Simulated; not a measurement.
# Alpha-Al2Se3 ferroelectric layer bilayer (AB) in a perpendicular field

What dipole does a perpendicular field induce in the alpha-Al2Se3 ferroelectric layer bilayer (AB), and does the gap follow? A positive field points along +c.

Main program and level: unnamed code; plane-wave DFT, PBE-D3(BJ), built-in PAW.

This is a report of a sequence of runs, with most program output left out.

## Step 1: The structure

The cell holds 10 atoms: 6 Se and 4 Al. Cell: a = 3.790 Å, b = 3.790 Å, c = 63.624 Å, α = 90.0°, β = 90.0°, γ = 120.0°. Regions: layer 1: alpha-Al2Se3 ferroelectric layer, 5 atoms (3 Se and 2 Al); layer 2: alpha-Al2Se3 ferroelectric layer, 5 atoms (3 Se and 2 Al). Vacuum lies along c.

## Step 2: Relaxation

The starting cell is a guess, so the in-plane lattice and the atoms are relaxed first, with the slab cut off from its images along the normal.

File input.yaml:

```yaml
crystal:
  lattice:
    - [3.79, 0.0, 0.0]
    - [-1.895, 3.2822362803, 0.0]
    - [0.0, 0.0, 63.6242369205]
  atoms:
    - { symbol: Se, position: [0.0, 0.0, 0.3717136919] }
    - { symbol: Al, position: [0.3333333333, 0.6666666667, 0.3916744323] }
    - { symbol: Se, position: [0.3333333333, 0.6666666667, 0.4295530791] }
    - { symbol: Al, position: [0.6666666667, 0.3333333333, 0.4559916136] }
    - { symbol: Se, position: [0.0, 0.0, 0.4756382147] }
    - { symbol: Se, position: [0.6666666667, 0.3333333333, 0.5243617853] }
    - { symbol: Al, position: [0.0, 0.0, 0.5443225257] }
    - { symbol: Se, position: [0.0, 0.0, 0.5822011725] }
    - { symbol: Al, position: [0.3333333333, 0.6666666667, 0.608639707] }
    - { symbol: Se, position: [0.6666666667, 0.3333333333, 0.6282863081] }
  periodic: [true, true, false]
kpoints:
  mp_grid: { grid: [12, 12, 1] }
hamiltonian:
  xc: pbe
  dispersion: d3bj
scf:
  occupations: { method: fermi_dirac, width: 0.05 }
  convergence: { dr2_threshold: 1.0e-09 }
relax:
  f_tol: 0.004
  max_steps: 90
  cell: {}
output:
  write_potential: true
  write_density: true
  volumetric_format: npy
```

Run with:

```bash
> dft run input.yaml --threads 4 --pin off --max-ram 8192MiB --backend cpu --events-out ev --progress --plain --runs-dir out
```

Run time: 5.9 min. Hardware: 4 threads of AMD EPYC (Zen 3), shared host; peak memory 1.8 GiB.

Step by step:

```
step  energy less that of the first step (eV)  largest force component (eV/Å)  volume (Å³)
   1                                   0.0000                          1.1959       791.46
   2                                  -0.3971                          0.3677       781.41
   3                                  -0.4341                          0.1932       770.06
   4                                  -0.4366                          0.0394       770.80
   5                                  -0.4367                          0.0221       770.68
   6                                  -0.4367                          0.0017       770.73
  7*                                  -0.4360                          0.0016       770.73
```

Relaxation steps marked * repeat the geometry before them on a plane-wave basis chosen anew for their cell, so energy and pressure can jump there.

The run keeps the 6 symmetry operations that it works with, so distortions that break them were not tested.

```
cell as run  before  after  change
      a (Å)   3.790  3.740  -1.3 %
      b (Å)   3.790  3.740  -1.3 %
```

The atoms that moved most (Å, along periodic axes as changes of fractional coordinates times the final cell, across vacuum about the mean position):

```
atom     dx     dy      dz  length
 Se1  0.000  0.000   0.332   0.332
Se10  0.000  0.000  -0.263   0.263
 Al9  0.000  0.000  -0.251   0.251
 Al2  0.000  0.000   0.201   0.201
 Se8  0.000  0.000  -0.134   0.134
 Se3  0.000  0.000   0.105   0.105
 Se6  0.000  0.000   0.096   0.096
 Al7  0.000  0.000  -0.039   0.039
```

This step gave:

```yaml
energy_at_zero_smearing: -34975.5452 eV
```

The lattice constant a goes from 3.790 to 3.740 Å.

## Step 3: Atoms held, field 0, start network

A sawtooth potential applies the field, turning back in the middle of the vacuum. With the dipole correction the typed value is the field outside the slab. The induced dipole is small, so the SCF threshold is tight.

The cell differs from the one that the last finished run ended in (c 63.624 → 33.729 Å).

File input.yaml:

```yaml
crystal:
  lattice:
    - [3.7400349656, 0.0, 0.0]
    - [-1.8700174828, 3.2389652912, 0.0]
    - [0.0, 0.0, 33.7292336789]
  atoms:
    - { symbol: Se, position: [0.0, 0.0, 0.2668308473] }
    - { symbol: Al, position: [0.3333333333, 0.6666666667, 0.3006018479] }
    - { symbol: Se, position: [0.3333333333, 0.6666666667, 0.3692282678] }
    - { symbol: Al, position: [0.6666666667, 0.3333333333, 0.4155473871] }
    - { symbol: Se, position: [0.0, 0.0, 0.4521036913] }
    - { symbol: Se, position: [0.6666666667, 0.3333333333, 0.5477968489] }
    - { symbol: Al, position: [0.0, 0.0, 0.5814378486] }
    - { symbol: Se, position: [0.0, 0.0, 0.6500747597] }
    - { symbol: Al, position: [0.3333333333, 0.6666666667, 0.696479078] }
    - { symbol: Se, position: [0.6666666667, 0.3333333333, 0.7331691527] }
kpoints:
  mp_grid: { grid: [12, 12, 1] }
  band_path:
    path: [[0, 0, 0], [0.5, 0, 0], [0.33333333, 0.33333333, 0], [0, 0, 0]]
    npoints: 16
hamiltonian:
  xc: pbe
  dispersion: d3bj
scf:
  occupations: { method: fermi_dirac, width: 0.02585 }
  convergence: { dr2_threshold: 1.0e-10 }
efield:
  axis: 3
  dipole_correction: true
  ramp_position: 0.97
  ramp_width: 0.06
  amplitude: 0
output:
  dos: { projected: true, e_range: [-6, 5] }
  write_potential: true
  write_density: true
  volumetric_format: npy
  elf: true
```

Run time: 72 s. Hardware: 4 threads; peak memory 1.5 GiB; 4.6 min of CPU time.

This step gave:

```
energy at zero smearing            : -34975.5468 eV
dipole along the normal            : -0.2216 e·Å
gap along the path                 : 0.08462 eV
smallest direct gap along the path : 0.3824 eV
step between the vacuum levels     : 3.310 eV
ionisation energy, upper face      : 6.414 eV
electron affinity, upper face      : 6.330 eV
ionisation energy, lower face      : 3.104 eV
gap, the smaller of path and mesh  : 0.08462 eV
```

Running mean over a fixed 2.7 Å (it still follows the layers) of the planar mean; the ramp of the sawtooth is left out. Electron's electrostatic potential energy less the Fermi level against z:

```
z (Å)  electron's electrostatic potential energy less the Fermi level (eV)
    4                                                                 3.05
    5                                                                 3.05
    6                                                                 3.01
    7                                                                 2.26
    8                                                               -0.916
    9                                                                -4.71
   10                                                                -5.25
   11                                                                -3.32
   12                                                                -2.61
   13                                                                -3.95
   14                                                                -4.84
   15                                                                -3.58
   16                                                               -0.292
   17                                                                 1.04
   18                                                                -1.68
   19                                                                -4.21
   20                                                                -2.69
   21                                                                -1.16
   22                                                                -1.56
   23                                                                -3.11
   24                                                                -2.96
   25                                                               -0.366
   26                                                                 3.49
   27                                                                 6.02
   28                                                                 6.34
   29                                                                 6.36
   30                                                                 6.36
```

The density of states has structure finer than the step of the table below, so its rows give means over 0.2 eV, whole bins alone (the curve runs from -6 to 2.02 eV). Peaks (eV: height): -5.86: 11.9, -5.31: 9.40, -5.23: 8.67, -4.37: 11.1, -2.66: 13.7, -2.14: 15.5, -0.62: 18.0.

The density of states by energy, zero at the Fermi level of the run, which the smearing sets inside the gap; means over each step:

```
energy (eV)  density of states (states/eV a cell)
       -5.8                                  6.68
       -5.6                                  4.42
       -5.4                                  5.24
       -5.2                                  5.85
       -5.0                                  4.12
       -4.8                                  4.06
       -4.6                                  3.82
       -4.4                                  7.94
       -4.2                                  8.41
       -4.0                                  6.26
       -3.8                                  6.15
       -3.6                                  7.06
       -3.4                                  5.59
       -3.2                                  4.84
       -3.0                                  5.53
       -2.8                                  5.67
       -2.6                                  7.57
       -2.4                                  5.50
       -2.2                                  8.13
       -2.0                                  6.58
       -1.8                                  4.11
       -1.6                                  2.87
       -1.4                                  2.31
       -1.2                                  2.63
       -1.0                                  4.76
       -0.8                                  1.91
       -0.6                                  7.50
       -0.4                                  2.18
       -0.2                                  1.38
        0.0                                 0.490
        0.2                                 0.774
        0.4                                  1.17
        0.6                                  2.85
        0.8                                  2.43
        1.0                                  2.45
        1.2                                  3.23
        1.4                                  3.03
        1.6                                  3.50
        1.8                                  3.36
```

Projected DOS per atom over height of the atomic layer and energy from the Fermi level. Layers: Se Al Se Al Se Se Al Se Al Se from below.

Ten even steps from '_' (0.00 states/eV) to '@' (2.55 states/eV), each cell a mean:
```
..--....____..______
..==....____________
..==__..____________
..==__..____________
__..________________
__________________..
______________--__++
______________++__@@
______________--__%%
______________--__--
____::__==..__--..--
____**__@@--__--..::
____--__**==__--..::
____--__==**..::..::
____--..--++....__..
::__==..--++..::..::
++__==..::==..::__..
**..::..::==::++::..
**..____....________
++..::..::____..____
==..::....____::::::
==::**::::....::____
```
Columns: height of the atomic layer (Å) from 9 to 24.7 (not evenly spaced); rows upwards: energy from the Fermi level (eV) from -5.96 to 1.96.

Electronic bands along the path, in eV, zero at the Fermi level of the run, which the smearing sets inside the gap:

```
  point  band 51  band 52  band 53  band 54  band 55  band 56  band 57  band 58
      Γ    -0.55    -0.55    -0.10    -0.10     0.28     1.49     2.05     2.41
halfway    -1.77    -1.49    -0.94    -0.21     0.82     1.54     2.08     2.41
      M    -2.09    -2.05    -0.95    -0.52     0.03     0.54     1.05     1.62
halfway    -2.56    -2.16    -1.50    -0.60     0.60     1.34     2.10     2.14
      K    -2.74    -2.20    -1.97    -0.51     0.53     1.59     2.06     2.98
halfway    -2.08    -1.32    -0.98    -0.71     1.51     1.86     2.59     2.61
      Γ    -0.55    -0.55    -0.10    -0.10     0.28     1.49     2.05     2.41
```

Electrostatic potential energy in the ca plane at fractional y = 0.000, with atoms of Se and Al within 0.2 Å of it. With pseudopotentials it is smooth inside the atoms' cores, unlike the true potential.

Ten even steps from '0' (-17 eV) to '9' (7 eV), each cell a mean:
```
99999999999999999820330278999999998304403899
99999999999999999861001578999999988610016999
99999999999999999986445678899888887764578999
99999999999999999998876667888777776778899999
99999999999999999999876556788666665678999999
99999999999999999998876556788767766678999999
99999999999999999987666677888888877777789999
99999999999999999973113678899998888731147999
99999999999999999840110478999999998402205899
99999999999999999821440278999999997215513899
```
Columns run along c (16.0 Å, from fractional 0.05 to 0.52 of the cell; values clipped at the 3rd and 97th percentile), rows up along a (3.7 Å). Atoms in or near the plane, at fractional coordinates: Se at (0.27, 0.00), Se at (0.45, 0.00).

ELF in the ca plane at fractional y = 0.000, with atoms of Se and Al within 0.2 Å of it. It is the smooth field of the valence electrons, not physical close to the nuclei.

Ten even steps from '0' (0.00) to '9' (0.88), each cell a mean:
```
00000000000001368998447762000000025773489830
00000000000000247999888862001221125888899610
00000000000000024678888852124565324788887300
00000000000000001234566642356788643566542002
00000000000000000001123323467899853332100004
00000000000000000012345433457899753444321003
00000000000000012467788752235777534677764101
00000000000000136899888862112343225888898500
00000000000001258999668862000000025886699820
00000000000001368998226762000000025762389930
```
Columns run along c (16.0 Å, from fractional 0.05 to 0.52 of the cell), rows up along a (3.7 Å). Atoms in or near the plane, at fractional coordinates: Se at (0.27, 0.00), Se at (0.45, 0.00).

Valence density in the ca plane at fractional y = 0.000, with atoms of Se and Al within 0.2 Å of it. It is the smooth field of the valence electrons, not physical close to the nuclei.

Ten steps, logarithmic in the rise over the least value, from '0' (0 e/Å³) to '9' (28 e/Å³), each cell a mean:
```
00000000000000000125885210000000001258852100
00000000000000000013443210000000001234431000
00000000000000000001222100000011001122210000
00000000000000000000111100001111111111100000
00000000000000000000000000001121110000000000
00000000000000000000001000001111110010000000
00000000000000000001111100000111101111110000
00000000000000000012332110000000001123321000
00000000000000000124764210000000001247642100
00000000000000000126996210000000001269962100
```
Columns run along c (16.0 Å, from fractional 0.05 to 0.52 of the cell), rows up along a (3.7 Å). Atoms in or near the plane, at fractional coordinates: Se at (0.27, 0.00), Se at (0.45, 0.00).

The gap is 0.08 eV, with the valence edge 6.41 eV and the conduction edge 6.33 eV under the upper vacuum level.

## Step 4: Single point, field 0.1 V/Å

Changes to input.yaml since step 3:

```diff
@@ -30,7 +30,6 @@
   dipole_correction: true
-  ramp_position: 0.97
-  ramp_width: 0.06
-  amplitude: 0
+  ramp_position: 0.9674
+  ramp_width: 0.0652
+  amplitude: 0.1
 output:
-  dos: { projected: true, e_range: [-6, 5] }
   write_potential: true
@@ -38,2 +37 @@
   volumetric_format: npy
-  elf: true
```

Run time: 79 s. Hardware: 4 threads; peak memory 1.3 GiB; 4.7 min of CPU time.

The dipole is -0.104 e·Å, 0.118 e·Å from its value without field, and the gap 0.057 eV.

## Step 5: Atoms held, field -0.1 V/Å

Changes to input.yaml since step 4:

```diff
@@ -32,3 +32,3 @@
   ramp_width: 0.0652
-  amplitude: 0.1
+  amplitude: -0.1
 output:
```

Run time: 72 s. Hardware: 4 threads; peak memory 1.3 GiB.

The dipole is -0.339 e·Å, -0.117 e·Å from its value without field, and the gap 0.124 eV.

## Step 6: Atoms held, field 0.2 V/Å

Changes to input.yaml since step 5:

```diff
@@ -32,3 +32,3 @@
   ramp_width: 0.0652
-  amplitude: -0.1
+  amplitude: 0.2
 output:
```

Run time: 73 s. Hardware: 4 threads; peak memory 1.3 GiB; 4.6 min of CPU time.

The dipole is 0.0147 e·Å, 0.236 e·Å from its value without field, and the gap 0.036 eV.

(Continued in part 2 of 2.)

[Logs are printed without paths, hosts, clocks, repeated set-up lines and the standing remarks that a program may print on its own settings, such as how far it seeks lower states.]

[Hosts, paths, dates, database ids (printed as entryN), source tags and the programs' standing remarks are cut or masked in the printed files.]

[Maps of the electrostatic potential energy from the program leave out the sawtooth potential of an applied field or a dipole correction, so their vacuum need not be flat; planar profiles and work functions include it.]

[The density of states shown here was stored with 400 of the rows of the run's finer table, so its peaks can read low, often by over a quarter, or be missed, and its means over a window can be off by a tenth or more.]
